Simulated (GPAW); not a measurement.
# zinc-blende (ZnSe)₁₋ₓ(BeSe)ₓ at x = 0.875: the Se K absorption edge

What does the Se K edge look like in zinc-blende (ZnSe)₁₋ₓ(BeSe)ₓ at x = 0.875?

Method: X-ray absorption from dipole matrix elements to empty bands, plane-wave PAW LDA, in GPAW 26.7.0.

Most raw output is cut from this account.

## Step 1: Set-up

The cell holds 16 atoms: 7 Be, 8 Se and 1 Zn. Cell: a = 7.361 Å, b = 7.361 Å, c = 7.361 Å, α = 60.0°, β = 60.0°, γ = 60.0°. 16-atom zinc-blende cell, 7 of 8 Zn sites taken by Be at random, lattice constants typed for the ends and interpolated (Vegard).

## Step 2: Relaxation

The cell was built by hand, so its atoms are relaxed first: near-edge features follow bond lengths closely.

Input file relax.py:

```python
import numpy as np
from ase import Atoms
from ase.parallel import parprint, paropen
from gpaw import GPAW, PW, FermiDirac, Mixer, MixerDif, setup_paths
from ase.optimize import BFGS

atoms = Atoms('BeSeBeSeBeSeZnSeBeSeBeSeBeSeBeSe',
    cell=[[0, 5.205125, 5.205125],
     [5.205125, 0, 5.205125],
     [5.205125, 5.205125, 0]],
    scaled_positions=[[0.99969, 0.997727, 0.001821],
     [0.124813, 0.128631, 0.124936],
     [0.002202, 0.998684, 0.497041],
     [0.126071, 0.124776, 0.626117],
     [0.99658, 0.499299, 0.00198],
     [0.12395, 0.624833, 0.123531],
     [0.000982, 0.496708, 0.503339],
     [0.122233, 0.62355, 0.625378],
     [0.497988, 0.998923, 0.000113],
     [0.628979, 0.127163, 0.124421],
     [0.499772, 0.000344, 0.4986],
     [0.627334, 0.125331, 0.626416],
     [0.49669, 0.499227, 0.001699],
     [0.625557, 0.625633, 0.127223],
     [0.499629, 0.501449, 0.499578],
     [0.626662, 0.625197, 0.62113]],
    pbc=True)
atoms.calc = GPAW(legacy_gpaw=True, mode=PW(400, force_complex_dtype=True), xc='LDA', setups={},
    kpts={'size': (3, 3, 3), 'gamma': True}, occupations=FermiDirac(0.08),
    charge=0, mixer=Mixer(0.1, 5, 50), maxiter=150,
    convergence={'density': 0.0001, 'eigenstates': 1e-6}, txt='relax.txt')
steps = []
opt = BFGS(atoms, logfile='-')
opt.attach(lambda: steps.append([atoms.get_potential_energy(), float(np.linalg.norm(atoms.get_forces(), axis=1).max())]))
done = opt.run(fmax=0.05, steps=30)
out = dict(done=bool(done), steps=steps, frac=atoms.get_scaled_positions().tolist())
import json
with paropen('out.json', 'w') as f:
    json.dump(out, f)
```

Run with:

```
$ OMP_NUM_THREADS=1 mpirun -n 4 gpaw python relax.py
```

It took 99 s on 4 MPI ranks of AMD EPYC 7R13 (Zen 3), shared host; peak memory 0.3 GiB; 6.6 min of CPU time.

In 5 steps the energy fell by 465 meV (energies extrapolated to zero smearing) and the largest force to 0.049 eV/Å. Atom 8 (Se; the text counts from 1, the script from 0) is among those that moved most, by 0.13 Å.

## Step 3: The field without a hole

The ground state comes first: it tells whether the system has a gap, which decides how the excited electron is treated.

Input file scf.py:

```python
import numpy as np
from ase import Atoms
from ase.parallel import parprint, paropen
from gpaw import GPAW, PW, FermiDirac, Mixer, MixerDif, setup_paths
from gpaw.test import gen
setup_paths.insert(0, '.')
gen('Se', name='nch1s', xcname='LDA', corehole=(1, 0, 0), write_xml=True)
from gpaw.mpi import world
world.barrier()

atoms = Atoms('BeSeBeSeBeSeZnSeBeSeBeSeBeSeBeSe',
    cell=[[0, 5.205125, 5.205125],
     [5.205125, 0, 5.205125],
     [5.205125, 5.205125, 0]],
    scaled_positions=[[0.0009327, 0.9988607, 0.0006775],
     [0.1252496, 0.1254906, 0.1248037],
     [0.0013044, 0.9991435, 0.4996376],
     [0.1321858, 0.1051209, 0.6317135],
     [0.9981181, 0.5007386, 0.0003289],
     [0.1300402, 0.6302212, 0.1076853],
     [0.0003728, 0.4978815, 0.5006293],
     [0.1302208, 0.6304724, 0.6315033],
     [0.5000763, 0.0004325, 0.0002359],
     [0.6256946, 0.1256375, 0.1246567],
     [0.5008667, 0.0002677, 0.4996693],
     [0.6258622, 0.1250073, 0.6252791],
     [0.4987696, 0.5008458, 0.999492],
     [0.6232995, 0.6256851, 0.1256837],
     [0.4990409, 0.5003716, 0.5008412],
     [0.6071109, 0.6313096, 0.6304875]],
    pbc=True)
atoms.calc = calc = GPAW(legacy_gpaw=True, mode=PW(400, force_complex_dtype=True), xc='LDA', setups={1: 'nch1s'},
    kpts={'size': (3, 3, 3), 'gamma': True}, occupations=FermiDirac(0.05),
    charge=0, mixer=Mixer(0.1, 5, 50), maxiter=150,
    convergence={'density': 0.0001, 'eigenstates': 1e-6}, txt='scf.txt')
energy = atoms.get_potential_energy() + calc.get_reference_energy()
ef = calc.get_fermi_level()
out = dict(energy=energy, fermi=ef, forces=atoms.get_forces().tolist())
parprint(f'all-electron energy {energy:.4f} eV, Fermi level {ef:.4f} eV')
ev = np.array([[calc.get_eigenvalues(k, s) for k in range(len(calc.get_ibz_k_points()))] for s in range(calc.get_number_of_spins())])
out['homo'], out['lumo'], out['counts'] = ev[ev < ef].max(), ev[ev > ef].min(), sorted(set((ev < ef).sum((0, 2)).tolist()))
out['filled'] = (ev[:, 0] < ef).sum(1).tolist()
import json
with paropen('out.json', 'w') as f:
    json.dump(out, f)
```

Run with:

```
$ OMP_NUM_THREADS=1 mpirun -n 4 gpaw python scf.py
```

The job ended after 31 s (4 MPI ranks; peak memory 0.29 GiB).

The mesh shows a gap of 2.44 eV. The excited electron is kept all the same, so that all members of the series, with or without a gap, are treated alike.

## Step 4: Cell without a hole, the energy reference

The photon energy needs a difference of total energies, so the cell and mesh of the coming hole run are first run without a hole.

scf.py, as its differences from that of step 3:

```diff
@@ -32,3 +32,3 @@
 atoms.calc = calc = GPAW(legacy_gpaw=True, mode=PW(400, force_complex_dtype=True), xc='LDA', setups={1: 'nch1s'},
-    kpts={'size': (3, 3, 3), 'gamma': True}, occupations=FermiDirac(0.05),
+    kpts={'size': (3, 3, 3), 'gamma': True}, occupations=FermiDirac(0.02),
     charge=0, mixer=Mixer(0.1, 5, 50), maxiter=150,
```

It took 31 s on 4 MPI ranks; peak memory 0.29 GiB; 2.1 min of CPU time.

Reference energy: -579754.559 eV with the cores included.

## Step 5: Spectrum with XCH, Se atom 2

The holes are 7.4 Å apart. In GPAW the data set carries the hole's charge, so charge=0 means a charged cell and charge=-1 a neutral one. The excited electron is kept in the cell, where it fills the lowest empty states and screens the hole. After the field has converged, empty bands are computed with the density fixed and the dipole matrix elements are summed.

The absorber has 4 Be at 2.25 Å (tetrahedral).

Input file xas.py:

```python
import numpy as np
from ase import Atoms
from ase.parallel import parprint, paropen
from gpaw import GPAW, PW, FermiDirac, Mixer, MixerDif, setup_paths
from gpaw.test import gen
setup_paths.insert(0, '.')
gen('Se', name='fch1s', xcname='LDA', corehole=(1, 0, 1), write_xml=True)
from gpaw.mpi import world
world.barrier()

atoms = Atoms('BeSeBeSeBeSeZnSeBeSeBeSeBeSeBeSe',
    cell=[[0, 5.205125, 5.205125],
     [5.205125, 0, 5.205125],
     [5.205125, 5.205125, 0]],
    scaled_positions=[[0.0009327, 0.9988607, 0.0006775],
     [0.1252496, 0.1254906, 0.1248037],
     [0.0013044, 0.9991435, 0.4996376],
     [0.1321858, 0.1051209, 0.6317135],
     [0.9981181, 0.5007386, 0.0003289],
     [0.1300402, 0.6302212, 0.1076853],
     [0.0003728, 0.4978815, 0.5006293],
     [0.1302208, 0.6304724, 0.6315033],
     [0.5000763, 0.0004325, 0.0002359],
     [0.6256946, 0.1256375, 0.1246567],
     [0.5008667, 0.0002677, 0.4996693],
     [0.6258622, 0.1250073, 0.6252791],
     [0.4987696, 0.5008458, 0.999492],
     [0.6232995, 0.6256851, 0.1256837],
     [0.4990409, 0.5003716, 0.5008412],
     [0.6071109, 0.6313096, 0.6304875]],
    pbc=True)
atoms.calc = calc = GPAW(legacy_gpaw=True, mode=PW(400, force_complex_dtype=True), xc='LDA', setups={1: 'fch1s'},
    kpts={'size': (3, 3, 3), 'gamma': True}, occupations=FermiDirac(0.04),
    charge=-1, mixer=Mixer(0.1, 5, 50), maxiter=150,
    convergence={'density': 0.0001, 'eigenstates': 1e-6}, txt='scf.txt')
energy = atoms.get_potential_energy() + calc.get_reference_energy()
ef = calc.get_fermi_level()
out = dict(energy=energy, fermi=ef, forces=atoms.get_forces().tolist())
parprint(f'all-electron energy {energy:.4f} eV, Fermi level {ef:.4f} eV')
ev = np.array([[calc.get_eigenvalues(k, s) for k in range(len(calc.get_ibz_k_points()))] for s in range(calc.get_number_of_spins())])
out['homo'], out['lumo'], out['counts'] = ev[ev < ef].max(), ev[ev > ef].min(), sorted(set((ev < ef).sum((0, 2)).tolist()))
out['filled'] = (ev[:, 0] < ef).sum(1).tolist()

from ase.units import Ha
from gpaw.xas import dipole_matrix_elements
nb = int(calc.get_number_of_electrons() / 2) + 145
top, nb = nb, nb + 8 + nb // 12
nscf = calc.fixed_density(kpts={'size': (4, 4, 4), 'gamma': True}, nbands=nb,
    convergence={'bands': top, 'eigenstates': 5e-3}, maxiter=60, txt='nscf.txt')
cell = atoms.cell.array
ops = [cell.T @ U.T @ np.linalg.inv(cell.T) for U in nscf.wfs.kd.symmetry.op_scc]
filled = [37]  # bands filled in the ground state, by spin
E = np.arange(-6, 30, 0.1)
fwhm = np.interp(E, [4, 25], [2.33, 3.5])
Y, X, zero, highest = 0, 0, 1e9, 1e9
for spin in range(nscf.get_number_of_spins()):
    wfs = nscf.wfs
    mine = wfs.bd.get_slice()  # this rank's bands
    A = dipole_matrix_elements(wfs.setups[1])
    eps = np.zeros((wfs.kd.nibzkpts, nb))
    d = np.zeros((3, A.shape[1], wfs.kd.nibzkpts, nb), complex)
    for kpt in wfs.kpt_u:
        if kpt.s == spin and 1 in kpt.P_ani:
            eps[kpt.k, mine] = kpt.eps_n * Ha
            d[:, :, kpt.k, mine] = (kpt.weight * wfs.nspins / 2) ** 0.5 * np.inner(A, kpt.P_ani[1])
    world.sum(eps)
    world.sum(d)
    T = np.einsum('amkn,bmkn->abkn', d, d.conj()).real
    T = sum(np.einsum('ai,ijkn,bj->abkn', R, T, R) for R in ops) / len(ops)
    empty = np.ones_like(eps, bool) & (np.arange(nb) >= filled[spin])
    zero, highest = min(zero, eps[empty].min()), min(highest, eps[:, top - 1].min())
    lines = [(eps, T, empty)] if spin == 0 else lines + [(eps, T, empty)]
for eps, T, empty in lines:
    f = np.einsum('aakn->akn', T).reshape(3, -1)
    x = eps.ravel() - zero
    w = np.interp(x, E, fwhm) / 2.35482
    g = np.exp(-0.5 * ((E[:, None] - x) / w) ** 2) / (w * (2 * np.pi) ** 0.5)
    Y = Y + (f * empty.ravel()) @ g.T
    X = X + (f * ~empty.ravel()) @ g.T
out.update(E=E.round(2).tolist(), xas=Y.tolist(), xes=X.tolist(), zero=zero, valid=highest - zero, nk=len(eps), nb=nb)
for i in range(0, len(E), 10):
    parprint(f'{E[i]:7.2f}', *(f'{v:10.3e}' for v in Y[:, i]))
import json
with paropen('out.json', 'w') as f:
    json.dump(out, f)
```

Run with:

```
$ OMP_NUM_THREADS=1 mpirun -n 4 gpaw python xas.py
```

Run time: 2.4 min. Hardware: 4 MPI ranks; peak memory 0.57 GiB.

The Se K spectrum, Se atom 2, excited-electron core hole (neutral cell) (energy from the bottom of the conduction band, which holds the excited electron; intensity scaled to a mean of 1 over the first 20 eV):

| E (eV) | intensity |
| --- | --- |
| -2.0 | 0.00 |
| -1.4 | 0.01 |
| -0.8 | 0.03 |
| -0.2 | 0.09 |
| 0.4 | 0.23 |
| 1.0 | 0.48 |
| 1.6 | 0.82 |
| 2.2 | 1.20 |
| 2.8 | 1.54 |
| 3.4 | 1.76 |
| 4.0 | 1.79 |
| 4.6 | 1.65 |
| 5.2 | 1.49 |
| 5.8 | 1.42 |
| 6.4 | 1.42 |
| 7.0 | 1.37 |
| 7.6 | 1.28 |
| 8.2 | 1.20 |
| 8.8 | 1.16 |
| 9.4 | 1.14 |
| 10.0 | 1.09 |
| 10.6 | 1.03 |
| 11.2 | 0.98 |
| 11.8 | 0.95 |
| 12.4 | 0.89 |
| 13.0 | 0.80 |
| 13.6 | 0.70 |
| 14.2 | 0.62 |
| 14.8 | 0.59 |
| 15.4 | 0.59 |
| 16.0 | 0.60 |
| 16.6 | 0.63 |
| 17.2 | 0.67 |
| 17.8 | 0.70 |
| 18.4 | 0.73 |
| 19.0 | 0.76 |
| 19.6 | 0.76 |
| 20.2 | 0.75 |
| 20.8 | 0.73 |
| 21.4 | 0.73 |
| 22.0 | 0.74 |
| 22.6 | 0.76 |
| 23.2 | 0.77 |
| 23.8 | 0.77 |
| 24.4 | 0.77 |
| 25.0 | 0.75 |
| 25.6 | 0.74 |
| 26.2 | 0.73 |

Main maxima below 26 eV (height): 3.8 eV (1.80) and 23.6 eV (0.77). A K edge sees empty p states on the absorber.

The energy difference (zero at 12673 eV) isn't read as a photon energy: for so heavy an absorber the terms left out (the hole's spin, the functional's error) amount to tens of eV or more.

## Step 6: Reference energy of the cell

The absorbing element, whose data set is made anew, changes for the next run, so it gets a reference energy of its own.

scf.py, as its differences from that of step 4:

```diff
@@ -6,3 +6,3 @@
 setup_paths.insert(0, '.')
-gen('Se', name='nch1s', xcname='LDA', corehole=(1, 0, 0), write_xml=True)
+gen('Zn', name='nch1s', xcname='LDA', corehole=(1, 0, 0), write_xml=True)
 from gpaw.mpi import world
@@ -31,3 +31,3 @@
     pbc=True)
-atoms.calc = calc = GPAW(legacy_gpaw=True, mode=PW(400, force_complex_dtype=True), xc='LDA', setups={1: 'nch1s'},
+atoms.calc = calc = GPAW(legacy_gpaw=True, mode=PW(400, force_complex_dtype=True), xc='LDA', setups={6: 'nch1s'},
     kpts={'size': (3, 3, 3), 'gamma': True}, occupations=FermiDirac(0.02),
```

Run with:

```
$ OMP_NUM_THREADS=1 mpirun -n 4 gpaw python scf.py
```

Elapsed: 32 s, on 4 MPI ranks; peak memory 0.29 GiB; 2.1 min of CPU time.

Reference energy: -579754.559 eV with the cores included.

## Step 7: Spectrum with XCH, Zn atom 7

The holes are 7.4 Å apart. The excited electron is kept in the cell, where it fills the lowest empty states and screens the hole. After the field has converged, empty bands are computed with the density fixed and the dipole matrix elements are summed.

The absorber has 4 Se at 2.36 Å (tetrahedral).

xas.py, as its differences from that of step 5:

```diff
@@ -6,3 +6,3 @@
 setup_paths.insert(0, '.')
-gen('Se', name='fch1s', xcname='LDA', corehole=(1, 0, 1), write_xml=True)
+gen('Zn', name='fch1s', xcname='LDA', corehole=(1, 0, 1), write_xml=True)
 from gpaw.mpi import world
@@ -31,3 +31,3 @@
     pbc=True)
-atoms.calc = calc = GPAW(legacy_gpaw=True, mode=PW(400, force_complex_dtype=True), xc='LDA', setups={1: 'fch1s'},
+atoms.calc = calc = GPAW(legacy_gpaw=True, mode=PW(400, force_complex_dtype=True), xc='LDA', setups={6: 'fch1s'},
     kpts={'size': (3, 3, 3), 'gamma': True}, occupations=FermiDirac(0.04),
@@ -53,3 +53,3 @@
 E = np.arange(-6, 30, 0.1)
-fwhm = np.interp(E, [4, 25], [2.33, 3.5])
+fwhm = np.interp(E, [4, 25], [1.67, 3.5])
 Y, X, zero, highest = 0, 0, 1e9, 1e9
@@ -58,3 +58,3 @@
     mine = wfs.bd.get_slice()  # this rank's bands
-    A = dipole_matrix_elements(wfs.setups[1])
+    A = dipole_matrix_elements(wfs.setups[6])
     eps = np.zeros((wfs.kd.nibzkpts, nb))
@@ -62,5 +62,5 @@
     for kpt in wfs.kpt_u:
-        if kpt.s == spin and 1 in kpt.P_ani:
+        if kpt.s == spin and 6 in kpt.P_ani:
             eps[kpt.k, mine] = kpt.eps_n * Ha
-            d[:, :, kpt.k, mine] = (kpt.weight * wfs.nspins / 2) ** 0.5 * np.inner(A, kpt.P_ani[1])
+            d[:, :, kpt.k, mine] = (kpt.weight * wfs.nspins / 2) ** 0.5 * np.inner(A, kpt.P_ani[6])
     world.sum(eps)
```

Run with:

```
$ OMP_NUM_THREADS=1 mpirun -n 4 gpaw python xas.py
```

Elapsed: 2.5 min, on 4 MPI ranks; peak memory 0.57 GiB; 9.9 min of CPU time.

The Zn K spectrum, Zn atom 7, excited-electron core hole (neutral cell) (energy from the bottom of the conduction band, which holds the excited electron; intensity scaled to a mean of 1 over the first 20 eV):

| E (eV) | intensity |
| --- | --- |
| -2.0 | 0.00 |
| -1.5 | 0.00 |
| -1.0 | 0.01 |
| -0.5 | 0.03 |
| 0.0 | 0.09 |
| 0.5 | 0.22 |
| 1.0 | 0.40 |
| 1.5 | 0.59 |
| 2.0 | 0.80 |
| 2.5 | 1.07 |
| 3.0 | 1.40 |
| 3.5 | 1.68 |
| 4.0 | 1.77 |
| 4.5 | 1.64 |
| 5.0 | 1.41 |
| 5.5 | 1.23 |
| 6.0 | 1.12 |
| 6.5 | 1.05 |
| 7.0 | 1.01 |
| 7.5 | 1.01 |
| 8.0 | 0.99 |
| 8.5 | 0.90 |
| 9.0 | 0.79 |
| 9.5 | 0.74 |
| 10.0 | 0.76 |
| 10.5 | 0.83 |
| 11.0 | 0.91 |
| 11.5 | 1.04 |
| 12.0 | 1.21 |
| 12.5 | 1.39 |
| 13.0 | 1.51 |
| 13.5 | 1.52 |
| 14.0 | 1.42 |
| 14.5 | 1.25 |
| 15.0 | 1.08 |
| 15.5 | 0.94 |
| 16.0 | 0.83 |
| 16.5 | 0.76 |
| 17.0 | 0.70 |
| 17.5 | 0.67 |
| 18.0 | 0.65 |
| 18.5 | 0.66 |
| 19.0 | 0.68 |
| 19.5 | 0.72 |
| 20.0 | 0.74 |
| 20.5 | 0.76 |
| 21.0 | 0.76 |
| 21.5 | 0.75 |
| 22.0 | 0.74 |
| 22.5 | 0.73 |
| 23.0 | 0.74 |
| 23.5 | 0.75 |
| 24.0 | 0.76 |
| 24.5 | 0.78 |
| 25.0 | 0.80 |
| 25.5 | 0.82 |
| 26.0 | 0.84 |
| 26.5 | 0.85 |
| 27.0 | 0.86 |

Main maxima below 26 eV (height): 4.0 eV (1.77) and 13.2 eV (1.53). 

The total-energy difference is 9673.58 eV. One term is added: -30.82 eV, since the hole is spin-paired here and a spin-polarised one costs that much less in the free atom (computed apart). The photon energy is then 9642.76 eV. The tabulated edge of the element is 9659 eV. The functional leaves an error in such absolute values: in the free atom LDA prices this hole 19.1 eV below PBE (computed apart), and PBE is itself good to a few eV.

## Step 8: Results

* absorber and edge: Se K, atom 2 of the ground-state input (counted from 1)
* surroundings: 4 Be at 2.25 Å (tetrahedral)
* highest intensity below 24 eV: 3.8 eV above the zero, height 1.80

In words: The Se K edge of atom 2, with 4 Be at 2.25 Å (tetrahedral), has its highest intensity of the first 24 eV at 3.8 eV above the zero, 1.8 times the mean level of the first 20 eV (Gaussian full width 2.33 eV up to 4 eV, rising linearly to 3.5 eV at 25 eV). The script folds with a Gaussian, whereas the core hole's own line is a Lorentzian, so the onset is too steep and the first peak too high. Lifetime broadening is put in by hand, and intensities beyond about 20 eV depend on it and on the partial waves; weight that the partial waves miss at high energy is lost.

[Logs are printed without paths, hosts, clocks, repeated set-up lines and the standing remarks that a program may print on its own settings, such as how far it seeks lower states.]

[Hosts, paths, dates, database ids (printed as entryN), source tags and the programs' standing remarks are cut or masked in the printed files.]

[Lists of maxima count a maximum above −3 eV only where it reaches 4 % of the highest in the window and stands out from its surroundings by 2 % of it (1.5 % where it reaches 55 %); shoulders and weaker maxima are passed over, and of the rest the first, up to two pre-edge ones and the few strongest are named.]
